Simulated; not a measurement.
# Offsets and T(E) for CdSe/CdS, part 4 of 4

Is the second crystal in CdSe/CdS a barrier for electrons, for holes, or both? The lead is CdSe wurtzite(0001) and the layer set into it CdS wurtzite(0001), on a common net of side 4.295 Å (-2.2 % and +2.3 % against typed lattice constants near PBE's). Layer spacings come from each crystal relaxed along the normal on that net, and the joins take bond lengths estimated from both crystals. The first steps treat the bulk crystals alone. LDA has lattice constants of its own, so the true strain differs. A measured valence offset exists (0.42 eV, CdSe higher) and is compared at the end.

LDA DFT, plane waves, PAW files (the session's first sound run).

So far. Step 10 (Relaxing the interfaces): The largest force component on a free atom ends at 0.0080 eV/Å. Step 12 (Band offsets on the relaxed joins): The valence offset is -0.35 eV. The program warns that the averaged potential varies by up to 0.20 eV inside a window, over its limit of 0.03 eV, so these middles are not quite bulk-like. The climbs have opposite signs, a built-in field, so the offset depends on where the windows lie.

### 13. A repeat with changed settings: output.transmission.temperature = 150.0

This step: LDA DFT, plane waves, PAW files; ballistic transmission by layer matching, the first crystal as both leads; changed: output.transmission.temperature = 150.0.

System of this step: CdSe (16) / CdS (4). The cell holds 20 atoms: 8 Se, 10 Cd and 2 S. Its edges and angles: a = 4.295 Å, b = 4.295 Å, c = 33.759 Å, α = 90.0°, β = 90.0°, γ = 120.0°. Regions: 0: CdSe, 16 atoms (8 Se and 8 Cd); 1: CdS, 4 atoms (2 S and 2 Cd). The structure's axis is c.

This run repeats an earlier one, its twin (the barrier run, CdSe 16 / CdS 4), with one setting changed (output.transmission.temperature; files written aside). It is meant to test how the leads' temperature enters. Where the input is shown as a difference, that is against the step before, not the twin.

input.yaml

```yaml
crystal:
  lattice:
    - [4.295, 0.0, 0.0]
    - [-2.1475, 3.7195791093, 0.0]
    - [0.0, 0.0, 33.7588901302]
  atoms:
    - { symbol: Se, position: [0.3333333333, 0.6666666667, 0.0] }
    - { symbol: Cd, position: [0.6666666667, 0.3333333333, 0.0244581583] }
    - { symbol: Se, position: [0.6666666667, 0.3333333333, 0.1017927684] }
    - { symbol: Cd, position: [0.3333333333, 0.6666666667, 0.1262509267] }
    - { symbol: Se, position: [0.3333333333, 0.6666666667, 0.2035855368] }
    - { symbol: Cd, position: [0.6666666667, 0.3333333333, 0.2280436951] }
    - { symbol: Se, position: [0.6666666667, 0.3333333333, 0.3053783052] }
    - { symbol: Cd, position: [0.3333333333, 0.6666666667, 0.3298364635] }
    - { symbol: Se, position: [0.3333333333, 0.6666666667, 0.4071710736] }
    - { symbol: Cd, position: [0.6666666667, 0.3333333333, 0.4316292319] }
    - { symbol: Se, position: [0.6666666667, 0.3333333333, 0.508963842] }
    - { symbol: Cd, position: [0.3333333333, 0.6666666667, 0.5334220003] }
    - { symbol: Se, position: [0.3333333333, 0.6666666667, 0.6107566104] }
    - { symbol: Cd, position: [0.6666666667, 0.3333333333, 0.6352147687] }
    - { symbol: Se, position: [0.6666666667, 0.3333333333, 0.7125493787] }
    - { symbol: Cd, position: [0.3333333333, 0.6666666667, 0.7370075371] }
    - { symbol: S, position: [0.3333333333, 0.6666666667, 0.8108518301] }
    - { symbol: Cd, position: [0.6666666667, 0.3333333333, 0.8288835065] }
    - { symbol: S, position: [0.6666666667, 0.3333333333, 0.9036807565] }
    - { symbol: Cd, position: [0.3333333333, 0.6666666667, 0.921712433] }
kpoints:
  mp_grid: { grid: [8, 8, 1] }
scf:
  occupations: { method: fermi_dirac, width: 0.02585 }
  max_iter: 120
hamiltonian:
  xc: lda
output:
  eigenvalues: true
  transmission:
    leads: [[6, 10]]
    kpoints: [[0.0, 0.0]]
    e_range: [-1.73, 2.27]
    de: 0.05
    temperature: 150.0
  write_potential: true
  write_density: true
  volumetric_format: npy
```

Started as:

```sh
dft run input.yaml --threads 4 --pin off --max-ram 16384MiB --backend cpu --events-out ev --progress --plain --runs-dir out
```

Numbers of over 12 decimals in the logs are rounded to 6 here.

What it wrote:

```text
[...]
Crystal: 20 atoms, lattice volume = 539.318 Å³
Basis set: ecut = 420 eV, 10511 PW (Γ)
Bands: 204, of which v1, the nominal top of the filled ones, is band 170 counted from 1 (169 counted from 0)
Symmetry: 6 space group operations
[...]
k-points: 10 of 64 (time reversal used)
[...]
SCF iter   1: F=—  HF=-125995.031914 eV  |F-HF|=—  |Δ(HF+E_count)|=         —  Δρ=7.41e-3  dr2=2.45e-1  ethr=1.77e-3  ⟨swp⟩=6.0  Hψ=7119  notcnv=0  defer=15
[...]
SCF iter   8: F=-125994.955903 eV  HF=-125994.955903 eV  |F-HF|=1.27e-8  |Δ(HF+E_count)|=   2.63e-7  Δρ=2.66e-6  dr2=7.52e-8  ethr=2.94e-11  ⟨swp⟩=9.0  Hψ=8340  notcnv=0
SCF 1 converged in 8 iterations: F = -125994.955903 eV  dr2 = 7.52e-8
[...]
transmission: 9 of 43 steps passed
transmission: 17 of 43 steps passed
[...]
transmission: 43 of 43 steps passed
SCF converged after 8 iterations
Free energy (F): -125994.955903 eV
[...]
Internal energy: -125994.955897 eV  (E = F + TS)
E sigma→0 (E₀):  -125994.955900 eV
Entropy (-TS):   -0.000006 eV (-0.000 meV/atom)
Fermi energy:    7.646242 eV
[...]
--- Band table (eV; the first three rows and the last of 10) ---
  k-point 0: bands = [... 166 lower, 7.2899, 7.3264, 7.4252, 7.4252, 7.8483, 8.7151, 8.7240, 8.9436, ... 30 higher]
  k-point 1: bands = [... 166 lower, 7.0623, 7.1569, 7.2475, 7.2989, 8.8341, 9.2532, 9.3042, 9.5514, ... 30 higher]
  k-point 2: bands = [... 166 lower, 6.8108, 6.8451, 6.9324, 6.9986, 9.7604, 9.9215, 9.9947, 10.2228, ... 30 higher]
  k-point 9: bands = [... 166 lower, 6.0622, 6.0957, 6.3038, 6.3550, 10.9972, 11.0211, 11.2914, 11.3521, ... 30 higher]
--- Transmission ---
  basis      : 139 plane waves across, 43 finite elements along
  points     : 1, as listed
[...]
channels       : 0.000000e0 a spin
[...]
slowest decay  : 0.0345 /Å at (0.0000, 0.0000)
  junction   : crystal 0 to crystal 0, 15.46 to 42.35 Å
    transmission   : 0.000000e0 a spin
[...]
```

The job ended after 53 s (4 threads of Arm Neoverse V1, shared host; peak memory 2.5 GiB; 3.5 min of CPU time).

This step gave:

- free energy: -125994.9559 eV
- Fermi energy: 7.646 eV

One spin. Transmission, mean over the listed wavevectors against energy, zero at the Fermi level:

```csv
energy (eV),"transmission, mean over the listed wavevectors"
-1.73,0.956
-1.63,0.951
-1.53,0.946
-1.43,0.941
-1.28,0.933
-1.18,0.926
-1.08,1.08
-0.98,1.02
-0.88,1.16
-0.78,1.04
-0.68,1.02
-0.63,0.964
-0.53,0.933
-0.43,0.852
-0.33,0.749
-0.23,0
-0.13,0
0.02,0
0.12,0
0.22,0.951
0.32,0.959
0.42,0.966
0.52,0.974
0.67,0.985
0.77,0.991
0.87,0.995
0.97,0.998
1.07,0.999
1.17,1.000
1.32,0.806
1.42,0.941
1.52,0.956
1.57,0.962
1.62,0.790
1.67,0.917
1.72,0.780
1.82,0.350
1.97,0
2.07,0
2.17,0
2.27,0
```

The temperature enters the conductance and not T(E) itself. No conductance was computed here for it to change.

### 14. Summary of results

```yaml
valence_band_offset_barrier_less_lead: -0.406 eV
conduction_band_offset_barrier_less_lead: 0.0115 eV
valence_band_offset_relaxed_joins: -0.349 eV
conduction_band_offset_relaxed_joins: 0.0691 eV
```

In words: On joins as laid the valence offset is -0.41 eV and the conduction offset +0.01 eV. One of the offsets is close to zero. The averaged potential climbs by up to 0.33 eV across a window, a built-in field, so the offset depends on where it is read. The offsets join the lowest edges, whatever their valley, so carriers of one wavevector can meet a higher barrier. On relaxed joins the offsets are -0.35 and +0.07 eV. The averaged potential varies inside a window by more than the smaller offset, so the type isn't settled. Experiment puts the valence edge of CdSe 0.42 eV above that of CdS (optical data on thin nanoplatelets, through their offsets to CdTe; On the Rational Design of Core/(Multi)-Crown Type-II Heteronanoplatelets, 2023). This run gives +0.35 eV, within 0.1 eV of it. Strain and layer thickness needn't match the sample's. A semilocal functional narrows gaps, and that error enters the offsets. The transmission is the mean over the listed wavevectors alone, without spin-orbit coupling.

[Logs are printed without paths, hosts, clocks, repeated set-up lines and the standing remarks that a program may print on its own settings, such as how far it seeks lower states.]

[Hosts, paths, dates, database ids (printed as entryN), source tags and the programs' standing remarks are cut or masked in the printed files.]
